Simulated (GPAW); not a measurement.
## Bi2Te2Se quintuple layer monolayer: work function by functional and basis

Wanted: work functions and dipole of Bi2Te2Se quintuple layer monolayer, with the cost of each level. Where a layer proves gapped, the work function hangs on where the smearing puts the Fermi level, and the band edges take its place.

Program: GPAW 26.7.0. Level of theory: GPAW, PAW setups; layer in a repeated cell with vacuum, relaxation of atoms and in-plane cell, in the first sound run; inputs show where later runs differ. Results are calculated unless marked as measured.

## (1) Set-up

The cell holds 5 atoms: 2 Te, 2 Bi and 1 Se. Its edges and angles: a = 4.350 Å, b = 4.350 Å, c = 21.200 Å, α = 90.0°, β = 90.0°, γ = 120.0°. Vacuum lies along c.

## (2) Relaxing the atoms

The atoms are relaxed first, since the surface dipole, and with it the work function, follows the positions of the outer layers.

File run.py:

```python
import json
import numpy as np
from ase import Atoms
from ase.filters import FrechetCellFilter
from ase.optimize import BFGS
from gpaw import GPAW, PW

slab = Atoms(
    ['Te', 'Bi', 'Se', 'Bi', 'Te'],
    positions=[
        [-0.00000, 2.51147, 7.00000],
        [2.17500, 1.25574, 8.65000],
        [0.00000, 0.00000, 10.60000],
        [-0.00000, 2.51147, 12.55000],
        [2.17500, 1.25574, 14.20000]],
    cell=[[4.35, 0.0, 0.0], [-2.175, 3.76721, 0.0], [0.0, 0.0, 21.2]],
    pbc=[True, True, True])

slab.calc = GPAW(mode=PW(600), xc='PBE', kpts={'size': (9, 9, 1), 'gamma': True},
                 occupations={'name': 'fermi-dirac', 'width': 0.05}, nbands='160%',
                 convergence={'density': 1e-05}, maxiter=200,
                 symmetry={'tolerance': 1e-3}, txt='slab.txt')
result = {}
# The in-plane cell is free; stress needs a cell that repeats along all three vectors
path = []
opt = BFGS(FrechetCellFilter(slab, mask=[1, 1, 0, 0, 0, 1]), maxstep=0.2)
opt.attach(lambda: path.append((slab.get_potential_energy(), slab.positions.tolist(), slab.get_forces().tolist())))
result['relaxed'] = bool(opt.run(fmax=0.02, steps=45))
result['path'] = path
result['cell'] = slab.cell.tolist()
print('in-plane lattice', slab.cell.cellpar().round(4)[[0, 1, 5]])
energy = slab.get_potential_energy()
fermi = slab.calc.get_fermi_level()
v = slab.calc.get_electrostatic_potential().mean((0, 1)) - fermi
n = slab.calc.get_pseudo_density().mean((0, 1))
L = slab.cell[2, 2]
z = np.arange(len(v)) * L / len(v)
low, high = slab.positions[:, 2].min(), slab.positions[:, 2].max()
below, above = np.interp([low - 4.8, high + 4.8], z, v)
slopes = [np.interp(x, z, np.gradient(v, z)) for x in (low - 4.8, high + 4.8)]
eps = np.array([[slab.calc.get_eigenvalues(k, s) for k in range(len(slab.calc.get_ibz_k_points()))]
                for s in range(slab.calc.get_number_of_spins())]) - fermi
top, bottom = eps[eps < 0].max(), eps[eps > 0].min()
dipole = slab.get_dipole_moment()[2]
print(f'energy {energy:.4f} eV, Fermi level {fermi:.4f} eV, dipole {dipole:.5f} e A')
print(f'potential 4.8 A off the faces, from the Fermi level: lower {below:.4f} eV, upper {above:.4f} eV')
print(f'slope of the potential there: lower {slopes[0]:.5f}, upper {slopes[1]:.5f} eV/A')
print(f'nearest levels on the mesh: {top:.4f} and {bottom:.4f} eV')
print('magnetic moment', round(slab.get_magnetic_moment(), 3))
result.update(energy=energy, fermi=fermi, dipole=dipole, below=below, above=above, slopes=slopes, edges=[top, bottom],
              z=z.tolist(), v=v.tolist(), n=n.tolist(), positions=slab.positions.tolist(),
              forces=slab.get_forces(apply_constraint=False).tolist(), moments=slab.get_magnetic_moments().tolist())
json.dump(result, open('result.json', 'w'))
```

On the command line:

```bash
$ OMP_NUM_THREADS=1 OPENBLAS_NUM_THREADS=1 python run.py
```

Output:

```text
Step          Energy          fmax
BFGS:    0      -20.638484        0.904178
BFGS:    1      -20.670648        0.726373
BFGS:    2      -20.726044        0.115720
BFGS:    3      -20.726635        0.114389
BFGS:    4      -20.728429        0.084400
BFGS:    5      -20.729519        0.052852
BFGS:    6      -20.729970        0.018832
in-plane lattice [  4.3347   4.3347 120.    ]
energy -20.7300 eV, Fermi level 0.0197 eV, dipole -0.00050 e A
potential 4.8 A off the faces, from the Fermi level: lower 4.9820 eV, upper 4.9820 eV
slope of the potential there: lower -0.00013, upper 0.00013 eV/A
nearest levels on the mesh: -0.5207 and 0.3680 eV
magnetic moment 0.0
```

The job ended after 5 min (1 thread of Intel Xeon Gold 6455B (Sapphire Rapids), shared host; peak memory 0.55 GiB).

Numbers from this step:

- dipole along the normal: -5.04e-4 e·Å
- levels nearest the Fermi level on the mesh: -0.5207, 0.3680 eV from the Fermi level

The electrostatic potential energy of an electron (without an applied field's), less the Fermi level, planar mean oscillates, so the rows of the table below give means over windows of 1.94 Å about each position, cut where the curve ends. Its maxima inside the range that stand out by 2 % of the span (Å: eV): 7.9: -3.16, 9.8: -0.716, 11.4: -0.716, 13.3: -3.16. Its minima: 7.0: -12.4, 8.7: -13.2, 10.6: -10.2, 12.5: -13.2, 14.2: -12.4.

The electrostatic potential energy of an electron (without an applied field's), less the Fermi level, planar mean by z; means over each step:

```tsv
z (Å)	electrostatic potential energy of an electron (without an applied field's), less the Fermi level, planar mean (eV)
0.97	4.98
2.91	4.98
4.85	4.64
6.79	-5.49
8.73	-7.14
10.67	-4.26
12.61	-7.32
14.55	-4.97
16.49	4.75
18.43	4.98
20.37	4.98
```

The pseudo valence density, planar mean oscillates, so the rows of the table below give means over windows of 2.12 Å about each position, cut where the curve ends. Its maxima inside the range that stand out by 2 % of the span (Å: e/Å³): 6.5: 0.198, 8.7: 0.889, 10.2: 0.258, 11.0: 0.258, 12.5: 0.889, 14.7: 0.198. Its minima: 6.9: 0.0839, 9.7: 0.210, 10.6: 0.140, 11.5: 0.210, 14.3: 0.0839.

The pseudo valence density, planar mean by z; means over each step:

z (Å), pseudo valence density, planar mean (e/Å³) and a bar:
```
     1.06      0.000 
     3.18      0.000 
     5.30      0.047 ####
     7.42      0.247 ##################
     9.54      0.401 ##############################
    11.66      0.401 ##############################
    13.78      0.247 ##################
    15.90      0.047 ####
    18.02      0.000 
    20.14      0.000
```

The relaxation lowered the energy of the cell by 0.0915 eV (energies extrapolated to zero smearing; the optimiser's log prints free energies). The largest force left on a free atom is 0.019 eV/Å.

## (3) Plane waves, PBE

With the geometry fixed, the planar mean of the potential gives the vacuum level on each side.

This step: GPAW, PAW setups; slab in vacuum (GPAW 26.7.0).

The cell differs from the one that the last finished run ended in (c 21.200 → 21.277 Å).

Changes to run.py since step 2:

```diff
@@ -3,4 +3,2 @@
 from ase import Atoms
-from ase.filters import FrechetCellFilter
-from ase.optimize import BFGS
 from gpaw import GPAW, PW
@@ -10,23 +8,16 @@
     positions=[
-        [-0.00000, 2.51147, 7.00000],
-        [2.17500, 1.25574, 8.65000],
-        [0.00000, 0.00000, 10.60000],
-        [-0.00000, 2.51147, 12.55000],
-        [2.17500, 1.25574, 14.20000]],
-    cell=[[4.35, 0.0, 0.0], [-2.175, 3.76721, 0.0], [0.0, 0.0, 21.2]],
-    pbc=[True, True, True])
+        [0.00000, 2.50264, 7.00000],
+        [2.16735, 1.25133, 8.76712],
+        [-0.00000, 0.00000, 10.63861],
+        [0.00000, 2.50264, 12.51010],
+        [2.16735, 1.25133, 14.27722]],
+    cell=[[4.33471, -0.0, 0.0], [-2.16735, 3.75397, 0.0], [0.0, 0.0, 21.2772]],
+    pbc=[True, True, False])
 
-slab.calc = GPAW(mode=PW(600), xc='PBE', kpts={'size': (9, 9, 1), 'gamma': True},
+slab.calc = GPAW(mode=PW(400), xc='PBE', kpts={'size': (9, 9, 1), 'gamma': True},
                  occupations={'name': 'fermi-dirac', 'width': 0.05}, nbands='160%',
                  convergence={'density': 1e-05}, maxiter=200,
+                 poissonsolver={'dipolelayer': 'xy'},
                  symmetry={'tolerance': 1e-3}, txt='slab.txt')
 result = {}
-# The in-plane cell is free; stress needs a cell that repeats along all three vectors
-path = []
-opt = BFGS(FrechetCellFilter(slab, mask=[1, 1, 0, 0, 0, 1]), maxstep=0.2)
-opt.attach(lambda: path.append((slab.get_potential_energy(), slab.positions.tolist(), slab.get_forces().tolist())))
-result['relaxed'] = bool(opt.run(fmax=0.02, steps=45))
-result['path'] = path
-result['cell'] = slab.cell.tolist()
-print('in-plane lattice', slab.cell.cellpar().round(4)[[0, 1, 5]])
 energy = slab.get_potential_energy()
```

Output:

```text
energy -20.6132 eV, Fermi level 0.0023 eV, dipole -0.00004 e A
potential 4.8 A off the faces, from the Fermi level: lower 4.9841 eV, upper 4.9796 eV
slope of the potential there: lower -0.00015, upper 0.00015 eV/A
nearest levels on the mesh: -0.5213 and 0.3685 eV
magnetic moment 0.0
```

Run time: 25 s. Hardware: 1 thread; peak memory 0.26 GiB.

This step gave:

| Item | Value |
| --- | --- |
| dipole along the normal | -4.04e-5 e·Å |
| levels nearest the Fermi level on the mesh | -0.5213, 0.3685 eV from the Fermi level |
| upper work function | 4.980 eV |
| lower work function | 4.984 eV |
| upper ionisation energy | 5.501 eV |

Electrostatic potential energy of an electron (without an applied field's), less the Fermi level, planar mean against z:

```tsv
z (Å)	electrostatic potential energy of an electron (without an applied field's), less the Fermi level, planar mean (eV)
0.0	4.98
0.5	4.98
1.0	4.98
1.5	4.98
2.0	4.98
2.5	4.98
3.0	4.98
3.5	4.98
4.0	4.97
4.5	4.94
5.0	4.82
5.5	4.30
6.0	2.29
6.5	-4.34
7.0	-12.3
7.5	-6.06
8.0	-3.61
8.5	-10.8
9.0	-11.1
9.5	-2.53
10.0	-1.41
10.5	-9.11
11.0	-5.17
11.5	-0.732
12.0	-5.91
12.5	-13.1
13.0	-6.93
13.5	-3.30
14.0	-9.79
14.5	-10.0
15.0	-0.530
15.5	3.51
16.0	4.61
16.5	4.89
17.0	4.96
17.5	4.97
18.0	4.98
18.5	4.98
19.0	4.98
19.5	4.98
20.0	4.98
20.5	4.98
21.0	4.98
```

The pseudo valence density, planar mean by z:

```tsv
z (Å)	pseudo valence density, planar mean (e/Å³)
0.00	2.2e-6
0.64	-2.0e-6
1.06	-1.9e-6
1.70	3.0e-6
2.34	2.3e-6
2.77	1.2e-5
3.40	8.6e-5
4.04	4.9e-4
4.47	0.00162
5.11	0.00972
5.74	0.0545
6.17	0.144
6.81	0.120
7.45	0.244
7.87	0.262
8.51	0.679
9.15	0.483
9.57	0.221
10.21	0.263
10.85	0.213
11.49	0.211
11.92	0.288
12.55	0.902
13.19	0.289
13.62	0.263
14.26	0.0811
14.89	0.195
15.32	0.0918
15.96	0.0176
16.60	0.00295
17.02	9.0e-4
17.66	1.5e-4
18.30	2.8e-5
18.72	1.0e-5
19.36	0
20.00	2.5e-6
20.43	2.3e-6
21.06	-2.1e-6
```

The layer is gapped, so the Fermi level lies somewhere inside the gap, set by smearing and numerics, and these work functions are no property of the material; the band edges below the vacuum level are. The potential is flat to 1.5e-4 eV/Å where it is read, so the vacuum is wide enough.

## (4) Self-consistent run: xc = "vdW-DF2"

The same geometry under vdW-DF2, to see how far the functional moves the levels against the vacuum (the van der Waals functionals take revPBE setups).

Changes to run.py since step 3:

```diff
@@ -16,3 +16,3 @@
 
-slab.calc = GPAW(mode=PW(400), xc='PBE', kpts={'size': (9, 9, 1), 'gamma': True},
+slab.calc = GPAW(mode=PW(400), xc='vdW-DF2', kpts={'size': (9, 9, 1), 'gamma': True},
                  occupations={'name': 'fermi-dirac', 'width': 0.05}, nbands='160%',
```

Output:

```text
energy -633.2623 eV, Fermi level -0.0988 eV, dipole -0.00004 e A
potential 4.8 A off the faces, from the Fermi level: lower 5.2945 eV, upper 5.2901 eV
slope of the potential there: lower -0.00058, upper 0.00058 eV/A
nearest levels on the mesh: -0.5364 and 0.3805 eV
magnetic moment 0.0
```

Run time: 33 s. Hardware: 1 thread; peak memory 0.47 GiB.

Numbers from this step:

| Property | Result |
| --- | --- |
| dipole along the normal | -4.01e-5 e·Å |
| levels nearest the Fermi level on the mesh | -0.5364, 0.3805 eV from the Fermi level |
| upper work function | 5.290 eV |
| lower work function | 5.295 eV |
| upper ionisation energy | 5.827 eV |

Electrostatic potential energy of an electron (without an applied field's), less the Fermi level, planar mean against z:

z (Å), electrostatic potential energy of an electron (without an applied field's), less the Fermi level, planar mean (eV) and a bar from the least value:
```
      0.0        5.3 ##############################
      0.5        5.3 ##############################
      1.0        5.3 ##############################
      1.5        5.3 ##############################
      2.0        5.3 ##############################
      2.5        5.3 ##############################
      3.0        5.3 ##############################
      3.5        5.3 ##############################
      4.0        5.3 ##############################
      4.5        5.2 ##############################
      5.0        5.1 ##############################
      5.5        4.5 #############################
      6.0        2.4 #########################
      6.5       -4.3 ###############
      7.0      -12.4 ##
      7.5       -6.2 ############
      8.0       -3.8 ###############
      8.5      -11.0 ####
      9.0      -11.3 ###
      9.5       -2.7 #################
     10.0       -1.6 ###################
     10.5       -9.2 #######
     11.0       -5.3 #############
     11.5       -0.9 ####################
     12.0       -6.1 ############
     12.5      -13.4 
     13.0       -7.2 ##########
     13.5       -3.5 ################
     14.0       -9.9 ######
     14.5      -10.1 #####
     15.0       -0.5 #####################
     15.5        3.7 ###########################
     16.0        4.9 #############################
     16.5        5.2 ##############################
     17.0        5.3 ##############################
     17.5        5.3 ##############################
     18.0        5.3 ##############################
     18.5        5.3 ##############################
     19.0        5.3 ##############################
     19.5        5.3 ##############################
     20.0        5.3 ##############################
     20.5        5.3 ##############################
     21.0        5.3 ##############################
```

The pseudo valence density, planar mean by z:

z (Å), pseudo valence density, planar mean (e/Å³) and a bar from the least value:
```
     0.00      0.000 
     0.64      0.000 
     1.06      0.000 
     1.70      0.000 
     2.34      0.000 
     2.77      0.000 
     3.40      0.000 
     4.04      0.001 
     4.47      0.002 
     5.11      0.011 
     5.74      0.055 ##
     6.17      0.144 #####
     6.81      0.120 ####
     7.45      0.244 ########
     7.87      0.262 #########
     8.51      0.678 #######################
     9.15      0.481 ################
     9.57      0.221 #######
    10.21      0.264 #########
    10.85      0.214 #######
    11.49      0.211 #######
    11.92      0.287 ##########
    12.55      0.901 ##############################
    13.19      0.289 ##########
    13.62      0.263 #########
    14.26      0.081 ###
    14.89      0.194 ######
    15.32      0.092 ###
    15.96      0.019 #
    16.60      0.003 
    17.02      0.001 
    17.66      0.000 
    18.30      0.000 
    18.72      0.000 
    19.36      0.000 
    20.00      0.000 
    20.43      0.000 
    21.06      0.000
```

Force by atom:

```tsv
atom	x (eV/Å)	y (eV/Å)	z (eV/Å)	size
Te1	0.000	0.000	-0.649	0.649
Bi2	0.000	0.000	0.040	0.040
Se3	0.000	0.000	0.000	0.000
Bi4	0.000	0.000	-0.040	0.040
Te5	0.000	0.000	0.649	0.649
```

The highest filled level lies 0.536 eV under the Fermi level, so the ionisation energy from the upper face is 5.290 + 0.536 = 5.827 eV, against 5.501 eV in the base run.

## (5) Self-consistent run: xc = "LDA"

The same geometry under LDA, to see how far the functional moves the levels against the vacuum.

Changes to run.py since step 4:

```diff
@@ -16,3 +16,3 @@
 
-slab.calc = GPAW(mode=PW(400), xc='vdW-DF2', kpts={'size': (9, 9, 1), 'gamma': True},
+slab.calc = GPAW(mode=PW(400), xc='LDA', kpts={'size': (9, 9, 1), 'gamma': True},
                  occupations={'name': 'fermi-dirac', 'width': 0.05}, nbands='160%',
```

Output:

```text
energy -23.5880 eV, Fermi level -0.3168 eV, dipole -0.00005 e A
potential 4.8 A off the faces, from the Fermi level: lower 5.2619 eV, upper 5.2575 eV
slope of the potential there: lower -0.00012, upper 0.00012 eV/A
nearest levels on the mesh: -0.4726 and 0.3185 eV
magnetic moment 0.0
```

The job ended after 24 s (1 thread; peak memory 0.26 GiB).

This step gave:

- dipole along the normal: -4.69e-5 e·Å
- levels nearest the Fermi level on the mesh: -0.4726, 0.3185 eV from the Fermi level
- upper work function: 5.257 eV
- lower work function: 5.262 eV
- upper ionisation energy: 5.730 eV

Table of electrostatic potential energy of an electron (without an applied field's), less the Fermi level, planar mean by z:

```tsv
z (Å)	electrostatic potential energy of an electron (without an applied field's), less the Fermi level, planar mean (eV)
0.0	5.26
0.5	5.26
1.0	5.26
1.5	5.26
2.0	5.26
2.5	5.26
3.0	5.26
3.5	5.26
4.0	5.25
4.5	5.22
5.0	5.10
5.5	4.59
6.0	2.59
6.5	-4.02
7.0	-12.0
7.5	-5.69
8.0	-3.22
8.5	-10.4
9.0	-10.6
9.5	-2.13
10.0	-1.03
10.5	-8.74
11.0	-4.80
11.5	-0.344
12.0	-5.50
12.5	-12.7
13.0	-6.54
13.5	-2.92
14.0	-9.44
14.5	-9.69
15.0	-0.217
15.5	3.80
16.0	4.90
16.5	5.17
17.0	5.24
17.5	5.25
18.0	5.26
18.5	5.26
19.0	5.26
19.5	5.26
20.0	5.26
20.5	5.26
21.0	5.26
```

The highest filled level lies 0.473 eV under the Fermi level, so the ionisation energy from the upper face is 5.257 + 0.473 = 5.730 eV, against 5.501 eV in the base run.

## (6) OptPBE vdW: xc = "optPBE-vdW"

The same geometry under optPBE-vdW, to see how far the functional moves the levels against the vacuum (the van der Waals functionals take revPBE setups).

Changes to run.py since step 5:

```diff
@@ -16,3 +16,3 @@
 
-slab.calc = GPAW(mode=PW(400), xc='LDA', kpts={'size': (9, 9, 1), 'gamma': True},
+slab.calc = GPAW(mode=PW(400), xc='optPBE-vdW', kpts={'size': (9, 9, 1), 'gamma': True},
                  occupations={'name': 'fermi-dirac', 'width': 0.05}, nbands='160%',
```

Output:

```text
energy -93.1773 eV, Fermi level -0.0864 eV, dipole -0.00004 e A
potential 4.8 A off the faces, from the Fermi level: lower 5.1676 eV, upper 5.1631 eV
slope of the potential there: lower -0.00024, upper 0.00024 eV/A
nearest levels on the mesh: -0.5403 and 0.3853 eV
magnetic moment 0.0
```

Elapsed: 36 s, on 1 thread; peak memory 0.47 GiB.

Numbers from this step:

- dipole along the normal: -3.99e-5 e·Å
- levels nearest the Fermi level on the mesh: -0.5403, 0.3853 eV from the Fermi level
- upper work function: 5.163 eV
- lower work function: 5.168 eV
- upper ionisation energy: 5.703 eV

The electrostatic potential energy of an electron (without an applied field's), less the Fermi level, planar mean oscillates, so the rows of the table below give means over windows of 1.91 Å about each position, cut where the curve ends. Its maxima inside the range that stand out by 2 % of the span (Å: eV): 7.9: -3.17, 9.8: -0.733, 11.5: -0.734, 13.4: -3.17. Its minima: 7.0: -12.4, 8.7: -13.2, 10.6: -10.2, 12.6: -13.2, 14.3: -12.4.

The electrostatic potential energy of an electron (without an applied field's), less the Fermi level, planar mean by z; means over each step:

```tsv
z (Å)	electrostatic potential energy of an electron (without an applied field's), less the Fermi level, planar mean (eV)
0.95	5.17
2.86	5.17
4.77	4.90
6.68	-5.00
8.59	-7.48
10.50	-4.36
12.41	-7.15
14.32	-5.94
16.23	4.61
18.14	5.16
20.05	5.16
```

The highest filled level lies 0.540 eV under the Fermi level, so the ionisation energy from the upper face is 5.163 + 0.540 = 5.703 eV, against 5.501 eV in the base run.

(Part 1 of 2 ends here.)

[Logs are printed without paths, hosts, clocks, repeated set-up lines and the standing remarks that a program may print on its own settings, such as how far it seeks lower states.]

[Hosts, paths, dates, database ids (printed as entryN), source tags and the programs' standing remarks are cut or masked in the printed files.]
